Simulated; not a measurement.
# A bimetallic surface: Hf on Al(111), half in the top layer, both faces, part 5 of 6

Aim: core-level shifts, shell centres and work function of Hf on Al(111), half in the top layer, both faces. Spin–orbit coupling is left out of the bands throughout.

DFT, LDA, plane-wave PAW, default files, scalar-relativistic.

So far, work function, upper face (eV): step 2 (the clean face) 4.28; step 3 (relaxing the atoms) 4.41; step 4 (layer-resolved bands, DOS and potential) 4.41.

**6. Before relaxation**

The unrelaxed cell shows how much of the result comes from relaxation.

Contents of input.yaml:

```yaml
crystal:
  lattice:
    - [5.713422792, 0.0, 0.0]
    - [2.856711396, 4.9479692804, 0.0]
    - [0.0, 0.0, 23.3299803501]
  atoms:
    - { symbol: Hf, position: [0.0, 0.0, 0.699956884] }
    - { symbol: Hf, position: [0.5, 0.0, 0.699956884] }
    - { symbol: Al, position: [0.0, 0.5, 0.699956884] }
    - { symbol: Al, position: [0.5, 0.5, 0.699956884] }
    - { symbol: Al, position: [0.833333333, 0.333333333, 0.599978442] }
    - { symbol: Al, position: [0.333333333, 0.333333333, 0.599978442] }
    - { symbol: Al, position: [0.833333333, 0.833333333, 0.599978442] }
    - { symbol: Al, position: [0.333333333, 0.833333333, 0.599978442] }
    - { symbol: Al, position: [0.166666667, 0.166666667, 0.5] }
    - { symbol: Al, position: [0.666666667, 0.166666667, 0.5] }
    - { symbol: Al, position: [0.166666667, 0.666666667, 0.5] }
    - { symbol: Al, position: [0.666666667, 0.666666667, 0.5] }
    - { symbol: Al, position: [0.0, 0.0, 0.400021558] }
    - { symbol: Al, position: [0.5, 0.0, 0.400021558] }
    - { symbol: Al, position: [0.0, 0.5, 0.400021558] }
    - { symbol: Al, position: [0.5, 0.5, 0.400021558] }
    - { symbol: Hf, position: [0.833333333, 0.333333333, 0.300043116] }
    - { symbol: Hf, position: [0.333333333, 0.333333333, 0.300043116] }
    - { symbol: Al, position: [0.833333333, 0.833333333, 0.300043116] }
    - { symbol: Al, position: [0.333333333, 0.833333333, 0.300043116] }
kpoints:
  mp_grid: { grid: [12, 12, 1] }
scf:
  occupations: { method: fermi_dirac, width: 0.05 }
  n_extra_bands: 19
hamiltonian:
  xc: lda
  pseudopotentials: { kind: paw }
output:
  forces: true
  write_potential: true
  volumetric_format: []
  dos:
    projected:
      site_lists:
        layer_1: [3, 2, 1, 0]
        layer_2: [4, 5, 6, 7]
        layer_3: [8, 9, 10, 11]
        other_layers: [12, 13, 14, 15, 16, 17, 18, 19]
    de: 0.05
    e_range: [-30, 12]
    method: { smearing: { sigma: 0.15, scheme: gaussian } }
  eigenstates:
    kpoints:
      - [0.33333333, -0.33333333, 0.0]
      - [0.25, -0.375, 0.0]
      - [0.16666667, -0.41666667, 0.0]
      - [0.08333333, -0.45833333, 0.0]
      - [0.0, 0.5, 0.0]
      - [-0.08333333, 0.45833333, 0.0]
      # [... 29 more points ...]
      - [0.25, 0.5, 0.0]
      - [0.29166667, -0.41666667, 0.0]
    e_range: [-8.0, 4.0]
    unfold:
      supercell_matrix: [[2, 0, 0], [0, 2, 0], [0, 0, 1]]
      layers:
        axis: 3
        edges: [0.12859, 0.425015, 0.425115, 0.574883, 0.574983, 0.871408]
```

Run with:

```console
$ dft run input.yaml --threads 4 --pin off --max-ram 14336MiB --backend cpu --events-out ev --progress --plain --runs-dir out
```

Numbers of over 12 decimals in the logs are rounded to 6 here.

The program printed:

```text
[...]
Crystal: 20 atoms, lattice volume = 659.535 Å³
Basis set: ecut = 420 eV, 12941 PW (Γ)
Bands: 95, of which v1, the nominal top of the filled ones, is band 76 counted from 1 (75 counted from 0)
Symmetry: 8 space group operations
[...]
k-points: 43 of 144
[...]
SCF iter   1: F=—  HF=-70110.164261 eV  |F-HF|=—  |Δ(HF+E_count)|=         —  Δρ=5.25e-3  dr2=2.20e0  ethr=1.77e-3  ⟨swp⟩=8.7  Hψ=17501  notcnv=0  defer=36
[...]
SCF iter   8: F=-70110.053770 eV  HF=-70110.053770 eV  |F-HF|=5.25e-8  |Δ(HF+E_count)|=   6.19e-7  Δρ=3.55e-6  dr2=6.71e-8  ethr=6.58e-11  ⟨swp⟩=24.1  Hψ=39722  notcnv=0
SCF 1 converged in 8 iterations: F = -70110.053770 eV  dr2 = 6.71e-8
[...]
SCF converged after 8 iterations
Free energy (F): -70110.053770 eV
[...]
Internal energy: -70109.943259 eV  (E = F + TS)
E sigma→0 (E₀):  -70109.998515 eV
Entropy (-TS):   -0.110511 eV (-5.526 meV/atom)
Fermi energy:    3.765839 eV
[...]
--- Forces (eV/Å), atoms counted from 1 ---
  atom   1  Hf    -0.00000000     0.01613471    -0.46267673
  atom   2  Hf    -0.00000000     0.01613471    -0.46267673
  atom   3  Al     0.00000000    -0.10970187     0.11072491
  atom   4  Al     0.00000000    -0.10970187     0.11072491
  atom   5  Al    -0.00000000     0.01864052    -0.09904112
  atom   6  Al    -0.00000000     0.01864052    -0.09904112
  atom   7  Al     0.00000000     0.04667516    -0.01778532
  atom   8  Al     0.00000000     0.04667516    -0.01778532
  atom   9  Al    -0.00000000     0.00000000     0.00000000
  atom  10  Al    -0.00000000     0.00000000     0.00000000
  atom  11  Al    -0.00000000     0.00000000    -0.00000000
  atom  12  Al    -0.00000000     0.00000000    -0.00000000
  atom  13  Al     0.00000000    -0.01864052     0.09904112
  atom  14  Al     0.00000000    -0.01864052     0.09904112
  atom  15  Al    -0.00000000    -0.04667516     0.01778532
  atom  16  Al    -0.00000000    -0.04667516     0.01778532
  atom  17  Hf     0.00000000    -0.01613471     0.46267673
  atom  18  Hf     0.00000000    -0.01613471     0.46267673
  atom  19  Al    -0.00000000     0.10970187    -0.11072491
  atom  20  Al    -0.00000000     0.10970187    -0.11072491
  max |Σ_I F_I| component: 5.55e-17 eV/Å
--- Band table (eV; the first three rows and the last of 43) ---
  k-point 0: bands = [... 72 lower, 2.9612, 3.1541, 3.3751, 3.5615, 3.8035, 3.9854, 3.9879, 4.0203, ... 15 higher]
  k-point 1: bands = [... 72 lower, 2.8385, 3.0432, 3.4932, 3.5019, 3.7953, 3.9528, 4.0151, 4.0668, ... 15 higher]
  k-point 2: bands = [... 72 lower, 2.8840, 3.0295, 3.3156, 3.5792, 3.6317, 3.7922, 3.9403, 4.0166, ... 15 higher]
  k-point 42: bands = [... 72 lower, 3.5373, 3.6520, 3.7024, 3.7884, 3.8008, 3.8684, 4.1528, 4.3925, ... 15 higher]
```

Run time: 92 s. Hardware: 4 threads of Arm Neoverse V2, shared host; peak memory 2.9 GiB.

Numbers from this step:

```yaml
free_energy: -70110.0538 eV
energy_at_zero_smearing: -70109.9985 eV
smearing_term_ts: 0.1105 eV
fermi_energy: 3.766 eV
symmetry_operations: 8
share_of_occupied_states_in_no_projected_shell: 0.0061 of the occupied states in the window
dos_at_the_fermi_level: 13.71 states/eV/cell
work_function_upper_face: 4.200 eV
work_function_lower_face: 4.200 eV
```

A(k,E), total over k along the path and E. Zero: Fermi level.

Ten even steps from '0' (0.04 eV⁻¹) to '9' (3.30 eV⁻¹), each cell a mean:
```
234344311110000135432222235542
453445311100000114654321143344
534445333111111123466443444345
324553122322222222335555446444
463444212223333222333356655544
534552333322223333333456655655
555633334444333333352443333565
676433211222222222236322234565
768443321011111111125322234677
687532221100011111334553443456
875432232110000123213445444458
974432112322222321012333334569
743232100112222100122342334668
232221210000100001211245456663
132212121000000012112244555620
024121102210001220121236775210
011211210122222211211235421000
002212121001111012112231100000
000221212100000121121210000000
000221110221112211212210000000
000022121012322012122200000000
000012202200000121122000000000
```
Columns: k along the path (Å⁻¹) from 0 to 3.47; rows upwards: E (eV) from -7.7 to 2.65.

Peaks of A(k,E) at the labelled points: for each region the eleven nearest the zero at most, each over 6 % of that point's highest, less those above the energy where the solved bands run out; weight and spread sum the levels within three half widths or 0.3 eV, so near peaks share levels. Peaks of the spectral function, the first 40 of 78 rows:

```
point  weight on  E (eV)  A (1/eV)  weight near the peak  rms spread of levels (eV)
    K      total   -4.94     0.388                 0.175                          0
    K      total      -3     4.879                 4.389                      0.259
    K      total    -2.5     3.383                 5.131                      0.344
    K      total   -1.46     2.938                 2.065                      0.134
    K      total   -0.84     2.031                 2.471                      0.379
    K      total   -0.34     2.282                 2.592                      0.409
    K      total    0.24     2.646                  1.83                      0.232
    K      total       1      1.66                  1.49                      0.296
    K      total    1.62     2.525                 1.834                      0.126
    K        top   -3.58     0.366                 0.741                      0.236
    K        top      -3     1.153                 1.255                      0.271
    K        top   -2.48     1.261                 1.535                      0.343
    K        top   -1.46     0.986                 0.688                      0.137
    K        top   -0.84     0.755                 0.991                      0.377
    K        top   -0.34     0.983                 1.056                      0.392
    K        top    0.24      1.08                 0.789                      0.242
    K        top       1     0.555                  0.47                      0.296
    K        top    1.62     0.828                 0.591                      0.125
    K     middle   -3.02     2.576                 1.877                      0.191
    K     middle   -1.48     0.965                 0.688                       0.13
    K     middle   -0.86     0.524                 0.489                      0.334
    K     middle    -0.4     0.322                 0.298                      0.222
    K     middle    0.24     0.486                 0.253                      0.116
    K     middle       1     0.548                 0.549                      0.296
    K     middle    1.62     0.867                  0.65                      0.127
    Γ      total   -5.36     1.388                 0.902                      0.136
    Γ      total   -3.76     0.405                 0.164                      0.074
    Γ      total    -3.1     1.423                 1.043                      0.138
    Γ      total    -2.2     0.335                 0.524                      0.503
    Γ      total   -1.66     0.462                 0.448                      0.354
    Γ      total   -1.22     0.583                 0.364                      0.215
    Γ      total   -0.58     1.714                 1.211                      0.105
    Γ      total    0.54     1.422                 1.429                      0.286
    Γ      total    0.98     0.947                 1.066                      0.221
    Γ      total     1.7     0.538                 0.254                          0
    Γ        top   -5.36     0.549                 0.359                      0.141
    Γ        top   -3.76     0.173                 0.078                      0.071
    Γ        top    -3.1     0.478                 0.367                      0.147
    Γ        top    -2.2     0.151                 0.246                      0.504
    Γ        top   -1.66     0.218                 0.221                      0.355
```

The DOS has structure finer than the step of the table below, so its rows give means over 1 eV, whole bins alone (the curve runs from -30.0 to 2.33 eV). Peaks (eV: height): total -11.8: 186; Hf 4f -11.8: 186; Al 3p -2.9: 5.84, -1.5: 5.99, -0.6: 5.65, 0.2: 6.15; Hf 5d 0.2: 7.58; Al 3s -6.2: 1.74, -4.5: 2.37, -3.0: 1.89, 1.9: 1.86.

* holds the states left over by the projection beside any projected weight of its own. The DOS by E, zero at the Fermi level; means over each step; 7 of 8 lines; values in states/eV/cell:

```
E (eV)  total    Hf 4f   Al 3p    Hf 5d    Al 3s    Hf 6s   Hf 6p*
   -13      0        0       0        0        0        0        0
   -12   54.7     54.6  0.0179   0.0127  0.00711  0.00151  0.00303
   -11   1.61     1.33  0.0690  0.00122    0.196   0.0146   6.4e-4
   -10   1.43        0   0.633  0.00851    0.723   0.0622  0.00467
    -9   2.44   1.9e-4    1.31   0.0306    0.971    0.116   0.0142
    -8   3.52   5.1e-4    1.96   0.0918     1.24    0.203   0.0269
    -7   4.04   8.0e-4    2.28    0.194     1.32    0.207   0.0367
    -6   4.82  0.00127    2.71    0.318     1.53    0.208   0.0518
    -5   6.07  0.00166    3.08    0.646     1.98    0.284   0.0751
    -4   6.50  0.00189    3.42    0.914     1.78    0.292   0.0893
    -3   8.27  0.00245    4.55     1.69     1.53    0.368    0.133
    -2   9.51  0.00310    5.03     2.49     1.45    0.339    0.191
    -1   10.9  0.00359    4.99     3.83     1.44    0.349    0.258
     0   13.7  0.00450    5.23     6.13     1.39    0.489    0.480
     1   11.1  0.00188    4.22     4.45     1.42    0.295    0.694
```

From the Fermi level. The planar mean, electrostatic potential by z:

z (Å), planar mean, electrostatic potential (eV) and a bar from the least value:
```
      0.0        4.2 ##############################
      0.5        4.2 ##############################
      1.0        4.2 ##############################
      1.5        4.2 ##############################
      2.0        4.2 ##############################
      2.5        4.2 ##############################
      3.0        4.2 ##############################
      3.5        4.2 ##############################
      4.0        4.1 ##############################
      4.5        4.0 ##############################
      5.0        3.6 #############################
      5.5        2.4 ###########################
      6.0       -1.2 ####################
      6.5       -9.1 #####
      7.0      -11.9 
      7.5       -9.1 #####
      8.0       -1.7 ###################
      8.5       -2.3 ##################
      9.0       -6.8 ##########
      9.5       -7.3 #########
     10.0       -4.4 ##############
     10.5       -0.4 ######################
     11.0       -4.4 ##############
     11.5       -7.5 ########
     12.0       -7.1 #########
     12.5       -2.4 ##################
     13.0       -0.9 ####################
     13.5       -6.1 ###########
     14.0       -7.4 #########
     14.5       -5.8 ###########
     15.0       -0.9 ####################
     15.5       -3.8 ###############
     16.0      -10.8 ##
     16.5      -11.7 
     17.0       -6.5 ##########
     17.5        0.5 #######################
     18.0        3.0 ############################
     18.5        3.8 #############################
     19.0        4.1 ##############################
     19.5        4.2 ##############################
     20.0        4.2 ##############################
     20.5        4.2 ##############################
     21.0        4.2 ##############################
     21.5        4.2 ##############################
     22.0        4.2 ##############################
     22.5        4.2 ##############################
     23.0        4.2 ##############################
```

Levels are drawn here with a half width of 0.2 eV, so heights of A(k,E) don't compare between steps with other widths.

The two runs compared:

```
                               quantity  this run  base run  difference
         work function, upper face (eV)    4.2003    4.4089      -0.209
         work function, lower face (eV)    4.2003    4.4089      -0.209
DOS at the Fermi level (states/eV/cell)    13.714    12.400        1.31
```

The two runs differ clearly in the work function, upper face: 4.20 eV against 4.41 eV.

(Part 5 of 6 ends here.)

[Logs are printed without paths, hosts, clocks, repeated set-up lines and the standing remarks that a program may print on its own settings, such as how far it seeks lower states.]

[Hosts, paths, dates, database ids (printed as entryN), source tags and the programs' standing remarks are cut or masked in the printed files.]

[Maps of the electrostatic potential energy from the program leave out the sawtooth potential of an applied field or a dipole correction, so their vacuum need not be flat; work functions include it.]
